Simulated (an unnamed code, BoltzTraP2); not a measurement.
# Carriers in Ca2TeS (invented, started as alpha-NaFeO2)

Wanted: the gap, valleys, effective masses and constant-relaxation-time transport of Ca2TeS (invented, started as alpha-NaFeO2).

Method: DFT PBEsol, scalar-relativistic, plane waves, PAW, in the unnamed code.

This is a report of a sequence of runs, with most program output left out.

### 1. The structure

Symmetry: R-3m, No. 166, trigonal system. Conventional cell: a = 4.278 Å, b = 4.278 Å, c = 20.958 Å, α = 90.00°, β = 90.00°, γ = 120.00°. S has 6 Ca at 3.02 Å nearest. Nearest to Te lie 6 Ca at 3.02 Å. Ca has 3 Te at 3.02 Å and 3 S at 3.02 Å nearest. Farther neighbours and most contacts between anions are not listed.

As a file:

```cif
data_structure
_symmetry_space_group_name_H-M 'P 1'
_symmetry_Int_Tables_number 1
_cell_length_a 7.4097
_cell_length_b 7.4097
_cell_length_c 7.4097
_cell_angle_alpha 33.557
_cell_angle_beta 33.557
_cell_angle_gamma 33.557
_cell_volume 110.72
loop_
_atom_site_label
_atom_site_type_symbol
_atom_site_fract_x
_atom_site_fract_y
_atom_site_fract_z
_atom_site_occupancy
S1 S 0.00000 0.00000 0.00000 1
Te2 Te 0.50000 0.50000 0.50000 1
Ca3 Ca 0.25000 0.25000 0.25000 1
Ca4 Ca 0.75000 0.75000 0.75000 1
```

### 2. A first look on a coarse mesh

A cheap first run: it tells metal from semiconductor and sets the mesh and the occupations of what follows.

input.yaml reads:

```yaml
crystal:
  lattice:
    - [2.138998, 1.234951, 6.985938]
    - [-2.138998, 1.234951, 6.985938]
    - [0.0, -2.469902, 6.985938]
  atoms:
    - { symbol: S, position: [1.0, 0.0, 0.0] }
    - { symbol: Te, position: [0.5, 0.5, 0.5] }
    - { symbol: Ca, position: [0.25, 0.25, 0.25] }
    - { symbol: Ca, position: [0.75, 0.75, 0.75] }
kpoints:
  mp_grid: { grid: [6, 6, 6] }
hamiltonian:
  xc: pbesol
scf:
  occupations: { method: gaussian, width: 0.1 }
output:
  forces: true
  stress: true
  eigenvalues: true
```

The run is started by

```
dft run input.yaml --threads 2 --pin off --max-ram 5120MiB --backend cpu --events-out ev --progress --plain --runs-dir out
```

Wall time 2.7 s (2 threads of Arm Neoverse V1, shared host); peak memory 0.4 GiB.

This step gave:

```yaml
free_energy: -11381.1451 eV
pressure: -1.055 GPa
energy_per_atom: -2845.2863 eV
volume_per_atom: 27.68 Å³
vbm_k: 0, 0, 0
cbm_k: 0, -0.5, -0.5
gap_on_the_ground_state_mesh: 1.732 eV
direct_gap_on_the_ground_state_mesh: 2.699 eV
```

Force by atom:

| atom | x (eV/Å) | y (eV/Å) | z (eV/Å) | size |
| --- | --- | --- | --- | --- |
| S1 | 0.00 | 0.00 | 0.00 | 0.00 |
| Te2 | 0.00 | 0.00 | 0.00 | 0.00 |
| Ca3 | 0.00 | 0.00 | 1.46 | 1.46 |
| Ca4 | 0.00 | 0.00 | -1.46 | 1.46 |

The cell starts stretched (-1.1 GPa), and the mesh shows a gap of 1.73 eV.

### 3. Rough relaxation

The start is far from rest, so a rough relaxation on the coarse mesh comes first.

Changes to input.yaml since step 2:

```diff
@@ -20 +20,6 @@
   eigenvalues: true
+relax:
+  adjacent_minimum: "off"
+  f_tol: 0.05
+  max_steps: 80
+  cell: { stress_tol: 0.5 }
```

It took 14 s on 2 threads; peak memory 0.41 GiB; 28 s of CPU time.

The steps of the relaxation:

| step | energy less that of the first step (eV) | largest force component (eV/Å) | pressure (GPa) | volume (Å³) |
| --- | --- | --- | --- | --- |
| 1 | 0.0000 | 1.4574 | -1.05 | 110.72 |
| 2 | -0.2684 | 0.1463 | -1.48 | 109.31 |
| 3 | -0.2847 | 0.0452 | -0.67 | 107.41 |
| 4 | -0.2881 | 0.0059 | 0.02 | 105.91 |
| 5* | -0.2879 | 0.0059 | 0.02 | 105.91 |

Relaxation steps marked * repeat the geometry before them on a plane-wave basis chosen anew for their cell, so energy and pressure can jump there.

Forces are held to the 12 operations that the run works with; a distortion that breaks them can't arise in this run.

| conventional cell, symmetrised | before | after | change |
| --- | --- | --- | --- |
| a (Å) | 4.278 | 4.199 | -1.8 % |
| b (Å) | 4.278 | 4.199 | -1.8 % |
| c (Å) | 20.958 | 20.806 | -0.7 % |
| volume (Å³/atom) | 27.68 | 26.48 | -4.3 % |

The atoms that moved most (Å, as changes of fractional coordinates times the final cell):

| atom | dx | dy | dz | length |
| --- | --- | --- | --- | --- |
| Ca4 | 0.000 | 0.000 | -0.178 | 0.178 |
| Ca3 | 0.000 | 0.000 | 0.178 | 0.178 |

The relaxed structure:

```cif
data_structure
_symmetry_space_group_name_H-M 'P 1'
_symmetry_Int_Tables_number 1
_cell_length_a 7.3470
_cell_length_b 7.3470
_cell_length_c 7.3470
_cell_angle_alpha 33.210
_cell_angle_beta 33.210
_cell_angle_gamma 33.210
_cell_volume 105.91
loop_
_atom_site_label
_atom_site_type_symbol
_atom_site_fract_x
_atom_site_fract_y
_atom_site_fract_z
_atom_site_occupancy
S1 S 0.00000 0.00000 0.00000 1
Te2 Te 0.50000 0.50000 0.50000 1
Ca3 Ca 0.25854 0.25854 0.25854 1
Ca4 Ca 0.74146 0.74146 0.74146 1
```

Numbers from this step:

| Quantity | Value |
| --- | --- |
| free energy | -11381.4330 eV |
| pressure | 0.01766 GPa |
| energy per atom | -2845.3582 eV |
| volume per atom | 26.48 Å³ |
| gap on the ground-state mesh | 1.165 eV |
| direct gap on the ground-state mesh | 2.106 eV |

The relaxation ends with a largest force component of 0.0059 eV/Å and a pressure of 0.02 GPa.

### 4. Relaxation

Gaps and masses hang on the geometry, which is therefore relaxed at this level first.

input.yaml reads:

```yaml
crystal:
  lattice:
    - [2.0995993824, 1.2122042686, 6.9354744427]
    - [-2.0995993824, 1.2122042686, 6.9354744427]
    - [0.0, -2.4244085372, 6.9354744427]
  atoms:
    - { symbol: S, position: [1.0, 0.0, 0.0] }
    - { symbol: Te, position: [0.5, 0.5, 0.5] }
    - { symbol: Ca, position: [0.2585439192, 0.2585439192, 0.2585439192] }
    - { symbol: Ca, position: [0.7414560808, 0.7414560808, 0.7414560808] }
kpoints:
  mp_grid: { grid: [9, 9, 9] }
hamiltonian:
  xc: pbesol
scf:
  occupations: { method: gaussian, width: 0.02 }
output:
  forces: true
  stress: true
  eigenvalues: true
relax:
  adjacent_minimum: "off"
  f_tol: 0.005
  max_steps: 80
  cell: { stress_tol: 0.05 }
```

The job ended after 26 s (2 threads; peak memory 0.51 GiB; 51 s of CPU time).

Little changed from the start: no atom moved by 0.005 Å and no cell edge by 0.1 %.

This step gave:

* free energy: -11381.4352 eV
* pressure: -4.11e-4 GPa
* energy per atom: -2845.3588 eV
* CBM k: 0.1111, -0.4444, -0.4444
* gap on the ground-state mesh: 1.200 eV
* direct gap on the ground-state mesh: 2.124 eV

### 5. Tight relaxation

The runs that follow take small differences, which need a base closer to rest than an ordinary relaxation gives.

input.yaml reads:

```yaml
crystal:
  lattice:
    - [2.099794409, 1.2123168673, 6.9344910641]
    - [-2.099794409, 1.2123168673, 6.9344910641]
    - [0.0, -2.4246337345, 6.9344910641]
  atoms:
    - { symbol: S, position: [1.0, 0.0, 0.0] }
    - { symbol: Te, position: [0.5, 0.5, 0.5] }
    - { symbol: Ca, position: [0.2585886154, 0.2585886154, 0.2585886154] }
    - { symbol: Ca, position: [0.7414113846, 0.7414113846, 0.7414113846] }
kpoints:
  mp_grid: { grid: [9, 9, 9] }
hamiltonian:
  xc: pbesol
scf:
  occupations: { method: fixed }
output:
  forces: true
  stress: true
  eigenvalues: true
relax:
  adjacent_minimum: "off"
  f_tol: 0.001
  max_steps: 60
  cell: { stress_tol: 0.01 }
```

Run time: 15 s. Hardware: 2 threads; peak memory 0.49 GiB; 29 s of CPU time.

Little changed from the start: no atom moved by 0.005 Å and no cell edge by 0.1 %.

Numbers from this step:

| Quantity | Value |
| --- | --- |
| pressure | -4.10e-4 GPa |

### 6. Bands over the whole zone

A mesh of 18×18×18 points at fixed density shows where the extrema lie and feeds the interpolation.

input.yaml, the sections that differ from step 5:

```yaml
kpoints:
  mp_grid: { grid: [9, 9, 9] }
  band_path:
    path:
      - [[0.0, 0.0, 0.0], [0.5, 0.5, 0.5], [0.81295767, 0.18704233, 0.5]]
      - [[0.5, -0.18704233, 0.18704233], [0.5, 0.0, 0.0], [0.0, 0.0, 0.0], [0.34352117, -0.34352117, 0.0]]
      - [[0.65647883, 0.0, 0.34352117], [0.5, 0.0, 0.5], [0.0, 0.0, 0.0]]
    npoints: 8
scf:
  occupations: { method: gaussian, width: 0.01 }
  n_extra_bands: 10
output:
  eigenvalues: true
  boltztrap: { nscf_kmesh: [18, 18, 18] }
checkpoint:
  read: start.run
  write: ck
  compress: false
  write_wavefunctions: false
  write_every: 100000
# crystal, hamiltonian: as in step 5
# relax: removed
```

It took 34 s on 2 threads; peak memory 0.96 GiB; 67 s of CPU time.

Electronic bands along the path, in eV, zero at the Fermi level of the run; v1 is the highest filled band, c1 the lowest empty one:

| point | v4 | v3 | v2 | v1 | c1 | c2 | c3 | c4 |
| --- | --- | --- | --- | --- | --- | --- | --- | --- |
| Γ | -2.81 | -1.25 | -0.60 | -0.60 | 1.96 | 2.27 | 2.27 | 2.36 |
| halfway | -2.76 | -2.02 | -0.77 | -0.77 | 2.28 | 2.46 | 2.46 | 2.47 |
| T | -2.71 | -2.71 | -0.94 | -0.94 | 2.26 | 2.49 | 2.74 | 2.74 |
| halfway | -2.93 | -2.21 | -2.18 | -1.53 | 1.70 | 2.05 | 3.28 | 3.44 |
| H2 | -3.40 | -2.87 | -2.54 | -2.27 | 2.23 | 2.60 | 3.48 | 3.73 |
| jump to H0 | -3.40 | -2.87 | -2.54 | -2.27 | 2.23 | 2.60 | 3.48 | 3.73 |
| halfway | -3.18 | -3.16 | -2.49 | -2.19 | 2.27 | 3.05 | 3.37 | 3.45 |
| L | -3.14 | -2.94 | -2.60 | -1.56 | 1.65 | 2.28 | 4.01 | 4.14 |
| halfway | -2.86 | -2.56 | -1.87 | -1.18 | 1.84 | 2.77 | 3.12 | 3.22 |
| Γ | -2.81 | -1.25 | -0.60 | -0.60 | 1.96 | 2.27 | 2.27 | 2.36 |
| halfway | -3.01 | -2.77 | -2.06 | -1.59 | 2.43 | 2.63 | 2.99 | 3.36 |
| S0 | -3.43 | -2.91 | -2.56 | -2.29 | 2.26 | 2.92 | 3.09 | 3.84 |
| jump to S2 | -3.43 | -2.91 | -2.56 | -2.29 | 2.26 | 2.92 | 3.09 | 3.84 |
| halfway | -3.22 | -2.55 | -2.17 | -2.13 | 1.17 | 2.98 | 3.67 | 3.90 |
| F | -2.94 | -2.56 | -2.06 | -1.54 | 0.56 | 2.95 | 3.61 | 3.63 |
| halfway | -2.84 | -2.55 | -1.90 | -1.24 | 1.79 | 2.49 | 3.02 | 3.05 |
| Γ | -2.81 | -1.25 | -0.60 | -0.60 | 1.96 | 2.27 | 2.27 | 2.36 |

On this path the gap is indirect, 1.16 eV, with the valence top at Γ and the conduction bottom at F. The least direct gap is 2.10 eV.

### 7. Curvature at the band edges

The curvature is taken from levels at small steps around each extremum, in 13 directions and at two step lengths.

input.yaml, the sections that differ from step 6:

```yaml
kpoints:
  mp_grid: { grid: [9, 9, 9] }
output:
  eigenvalues: true
  eigenstates:
    kpoints:
      - [0.0, -0.5, -0.5]
      - [0.002673541, -0.502673541, -0.5]
      - [0.00154357, -0.49845643, -0.50308714]
      - [0.008829268, -0.491170732, -0.491170732]
      - [0.002981948, -0.500799011, -0.502182937]
      - [0.000799011, -0.502981948, -0.497817063]
      - [0.008133715, -0.495647244, -0.493756765]
      - [-0.004352756, -0.508133715, -0.506243235]
      [... 98 more points cut here ...]
# crystal, hamiltonian, scf, checkpoint: as in step 6
```

Elapsed: 11 s, on 2 threads; peak memory 0.49 GiB.

This step gave:

- gap: 1.163 eV
- least direct gap at the extrema: 2.105 eV

Principal masses from central differences at 0.008 and 0.03 1/Å; none where several bands meet, where no mass tensor could be fitted or where the gap at the point is too small for a parabola. Band extrema:

| band | point | k1 | k2 | k3 | valleys in the zone | degeneracy | E - E_VBM (eV) | direct gap there (eV) | m1 (m_e) | m2 (m_e) | m3 (m_e) | DOS mass of one valley (m_e) | conductivity mass (m_e) | non-parabolicity (1/eV) |
| --- | --- | --- | --- | --- | --- | --- | --- | --- | --- | --- | --- | --- | --- | --- |
| conduction | F | 0 | -0.5 | -0.5 | 3 | 1 | 1.163 | 2.105 | 0.253 | 0.283 | 1.42 | 0.467 | 0.366 | - |
| valence | Γ | 0 | 0 | 0 | 1 | 2 | 0 | 2.559 | - | - | - | - | - | - |

Cartesian directions of the cell. Directional masses, by row:

| band | point | branch from the edge | offset from the edge (eV) | m along 100 (m_e) | m along 010 (m_e) | m along 001 (m_e) | m along 110 (m_e) | m along 101 (m_e) | m along 011 (m_e) | m along 111 (m_e) |
| --- | --- | --- | --- | --- | --- | --- | --- | --- | --- | --- |
| conduction | F | 1 | 0 | 0.45 | 0.296 | 0.386 | 0.556 | 0.799 | 0.431 | 1.18 |
| valence | Γ | 1 | 0 | 0.714 | 0.715 | 0.878 | 0.715 | 0.795 | 0.704 | 0.829 |
| valence | Γ | 2 | 0 | 0.175 | 0.175 | 0.878 | 0.175 | 0.29 | 0.305 | 0.232 |

The band alignment (eV, zero at the valence-band maximum):

|  | energy (eV) |
| --- | --- |
| conduction F | 1.16 |
| valence Γ | 0.00 |
| valence Γ | 0.00 |

The refined gap is 1.163 eV, 37 meV under the value on the ground-state mesh, which misses an extremum. Spin–orbit coupling is left out, and with these heavy atoms it can move the edges and change the masses.

[end of part 1 of 2]

[Launcher and loader lines and one remark on files are left out of these logs.]

[Logs are printed without paths, hosts, clocks, repeated set-up lines and the standing remarks that a program may print on its own settings, such as how far it seeks lower states.]

[Hosts, paths, dates, database ids (printed as entryN), source tags and the programs' standing remarks are cut or masked in the printed files.]
